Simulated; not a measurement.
# GaS/GaS (GaSe type bilayer): the gap up the ladder of methods, part 2 of 2

Wanted: a ladder of band gaps for GaS/GaS (GaSe type bilayer), from density functionals to G0W0.

Density functionals, hybrids and G0W0, plane waves, PAW. Known limits of the many-body steps: finite bands, screening cutoff and k mesh; no spin-orbit coupling in G0W0; d shells not analysed; screening cutoff under 40 eV in some runs.

So far. Step 3 (PBE+SOC on the 6×6×1 mesh): Over mesh and listed points the gap is 2.072 eV, from k = (0.100, 0.000, 0.000) to k = (0.500, 0.000, 0.000). The least direct gap found is 2.170 eV, at k = Γ. On the 6×6×1 mesh alone the same run gives 2.100 eV, so that mesh misses an edge of PBE+SOC: 2.100 − 2.072 = +0.028 eV. PBE+SOC against PBE: 2.072 − 2.074 = −0.002 eV, with the same mesh, set of files (read in its fully relativistic form for the spin-orbit run) and cutoff, and both edges at the same k points.

## Step 5: G0W0@PBE, 6×6×1 mesh, 496 empty bands, screening to 55 eV, PAW set soft_1 files

G0W0 replaces the xc potential by a self-energy built once from the orbitals of the start. Levels are corrected in the window of bands that the input names, at points of the mesh.

This step: G0W0 on PBE, plane waves, PAW; PAW set soft_1.

File input.yaml:

```yaml
crystal:
  lattice:
    - [3.5934401133, 0.0, 0.0]
    - [-1.7967200567, 3.1120104251, 0.0]
    - [0.0, 0.0, 47.9]
  atoms:
    - { symbol: Ga, position: [0.3333333333, 0.6666666667, 0.4452408482] }
    - { symbol: Ga, position: [0.3333333333, 0.6666666667, 0.3941073508] }
    - { symbol: S, position: [0.6666666667, 0.3333333333, 0.4679390523] }
    - { symbol: S, position: [0.6666666667, 0.3333333333, 0.3713227471] }
    - { symbol: Ga, position: [0.0, 0.0, 0.6058921626] }
    - { symbol: Ga, position: [0.0, 0.0, 0.5547562078] }
    - { symbol: S, position: [0.3333333333, 0.6666666667, 0.6286772529] }
    - { symbol: S, position: [0.3333333333, 0.6666666667, 0.5320696452] }
  periodic: [true, true, false]
kpoints:
  mp_grid: { grid: [6, 6, 1] }
hamiltonian:
  xc: pbe
  pseudopotentials: { kind: paw, paw: { folder: soft_1 } }
scf:
  occupations: { method: fixed }
  convergence: { dr2_threshold: 1.0e-10 }
gw:
  n_empty_bands: 496
  ecut_chi: 55.0
  qp_bands: [v2, c2]
  qp_kpoints: band_edges
  screening: { model: contour_deformation }
```

Launch:

```bash
dft run input.yaml --threads 4 --pin off --max-ram 17510MiB --backend cpu --events-out ev --progress --plain --runs-dir out
```

Numbers of over 12 decimals in the logs are rounded to 6 here.

What it wrote:

```text
[...]
Crystal: 8 atoms, lattice volume = 535.657 Å³
Basis set: ecut = 420 eV, 10277 PW (Γ)
Bands: 46, of which v1, the nominal top of the filled ones, is band 38 counted from 1 (37 counted from 0)
Symmetry: 6 space group operations
[...]
k-points: 7 of 36 (time reversal used)
[...]
1    40     -2.6630   -10.3522    -3.6392   -14.9878  0.7753    -1.6495    -1.6667  root
[...]
6    37     -7.6236   -15.8717     1.8044   -13.4309  0.7625    -8.2675    -8.2600  root
     6    38     -7.5291   -16.4498     1.9527   -13.8951  0.7587    -8.1378    -8.1311  root
     6    39     -3.5627    -7.3657    -3.2705   -11.0550  0.7885    -3.1415    -3.1439  root
     6    40     -3.5065    -7.4342    -3.2758   -11.1301  0.7877    -3.0839    -3.0864  root
[key lines of the parts left out:]
SCF converged after 15 iterations
Free energy (F): -18745.528361 eV
Fermi energy:    -5.958820 eV
```

Run time: 19 min. Hardware: 4 threads of Arm Neoverse N1, shared host; peak memory 6.9 GiB; 73 min of CPU time.

Numbers from this step:

| Property | Result |
| --- | --- |
| bands summed | 534 |
| plane waves in the screening matrix | 489 |
| G0W0 gap over the corrected points | 3.065 eV |
| k of the valence top | 0, 0, 0 |
| k of the conduction bottom | 0, -0.5, 0 |
| starting gap on the mesh | 2.102 eV |
| Z at the valence top | 0.7656 |
| Z at the conduction bottom | 0.7900 |
| least direct G0W0 gap over the corrected points | 3.488 eV |

Over 6 of 7 irreducible mesh points the G0W0 gap is 3.065 eV, from k = Γ to k = (0.000, -0.500, 0.000). The PBE gap of this run on the mesh is 2.102 eV. The two states that bound the G0W0 gap lie that far apart at the start, so the correction of the gap is 3.065 − 2.102 = +0.963 eV.

## Step 6: The ladder

Each gap is the least one over the points named; times are wall times on shared hosts, not benchmarks. A G0W0 time includes the run's own self-consistent start. Runs with listed points see these and the mesh alone, so an edge that moves elsewhere is missed. Rows marked * are further runs, not shown as steps, whose inputs differ from the G0W0 step on the same start in the columns given; solver thresholds can differ too. Symmetry makes (0.500, 0.000, 0.000) and (0.000, -0.500, 0.000) one point.

| level | mesh | files, cutoff | bands summed, screening | points | gap (eV) | valence top | conduction bottom | least direct gap (eV) | time |
| --- | --- | --- | --- | --- | --- | --- | --- | --- | --- |
| PBE | 6×6×1 | soft_1 PAW, 420 eV | - | mesh and path | 2.074 | (0.100, 0.000, 0.000) | (0.500, 0.000, 0.000) | 2.172 | 29 s |
| PBE+SOC | 6×6×1 | soft_1 PAW, 420 eV | - | mesh and listed points | 2.072 | (0.100, 0.000, 0.000) | (0.500, 0.000, 0.000) | 2.170 | 2 min |
| HSE06 | 6×6×1 | soft_1 PAW, 420 eV | - | mesh and listed points | 2.814 | (0.100, 0.000, 0.000) | (0.500, 0.000, 0.000) | 3.161 | 7.4 min |
| G0W0@PBE* | 6×6×1 | soft_1 PAW, 420 eV | 237, 30 eV | all 7 irreducible mesh points | 2.985 | Γ | (0.000, -0.500, 0.000) | 3.460 | 4.3 min |
| G0W0@PBE | 6×6×1 | soft_1 PAW, 420 eV | 534, 55 eV | 6 of 7 irreducible mesh points | 3.065 | Γ | (0.000, -0.500, 0.000) | 3.488 | 19 min |

## Step 7: Summary of results

* PBE, over mesh and path: 2.074 eV
* PBE+SOC, over mesh and listed points: 2.072 eV
* HSE06, over mesh and listed points: 2.814 eV
* G0W0@PBE (534 bands, 6×6×1), over 6 of 7 irreducible mesh points: 3.065 eV
* known limits: finite bands, screening cutoff and k mesh; no spin-orbit coupling in G0W0; d shells not analysed; screening cutoff under 40 eV in some runs

What this shows: The rows run from 2.072 eV (PBE+SOC) to 3.065 eV (G0W0@PBE (534 bands, 6×6×1)). They differ in bands and screening cutoff of G0W0 and the points over which the gap was sought as well as in level, so only pairs that share these are like for like. PBE+SOC against PBE: 2.072 − 2.074 = −0.002 eV, with the same mesh, set of files (read in its fully relativistic form for the spin-orbit run) and cutoff, and both edges at the same k points. The spin-orbit run sees mesh and listed points alone, so its gap is an upper bound: the coupling can move an edge off these points, the more so as this crystal has no centre of inversion, and the change over the zone, its sign included where it is small, is not known. HSE06 against PBE: 2.814 − 2.074 = +0.740 eV, with the same mesh, files and cutoff, and both edges at the same k points. G0W0@PBE (534 bands, 6×6×1) moves the gap of its own start on the mesh by 3.065 − 2.102 = +0.963 eV, between the same two levels. Over mesh and path, PBE puts the valence top at k = (0.100, 0.000, 0.000), where no G0W0 correction was computed. The G0W0 gap over the whole zone is therefore not known from this run; at its settings it can only be equal to or under the 3.065 eV found, and no correction is carried over from another point. For the start itself the gap is 2.074 eV over mesh and path and 2.102 eV on the mesh of the G0W0 run. What spin-orbit coupling does to the G0W0 levels was not computed, so no sum with the G0W0 gap is formed. For G0W0@PBE: from 237 bands and 30 eV to 534 bands and 55 eV the gap moves by 3.065 − 2.985 = +0.080 eV; bands and screening cutoff rise together, so their parts are not told apart. Two runs can't test a law of convergence, so the limit is not known. The G0W0 runs are scalar-relativistic. One-shot GW is known to converge slowly in bands for compounds with shallow d shells. The cell holds Ga; the filling of the d shell and its place against the gap were not analysed here. No pair of G0W0 runs that differ in the mesh alone is shown (6×6×1 is a supercell whose nearest images lie 22 Å apart), so the error from the mesh is not known here. G0W0 is shown with one set of atomic data (soft_1 PAW), so the error from the files is not known here. A screening cutoff under 40 eV is crude: G0W0@PBE with 237 bands at 30 eV.

[Paths, hosts, dates, memory and timing lines, banners, echoed tables and standing remarks are left out of the program output.]

[Logs are printed without paths, hosts, clocks, repeated set-up lines and the standing remarks that a program may print on its own settings, such as how far it seeks lower states.]

[Runs of the session that timed out or met a known fault of the program may be left out.]

[Cells called generated may have been cut or substituted from an entry of the Crystallography Open Database or the Materials Project.]

[Hosts, paths, dates, database ids (printed as entryN), source tags and the programs' standing remarks are cut or masked in the printed files.]
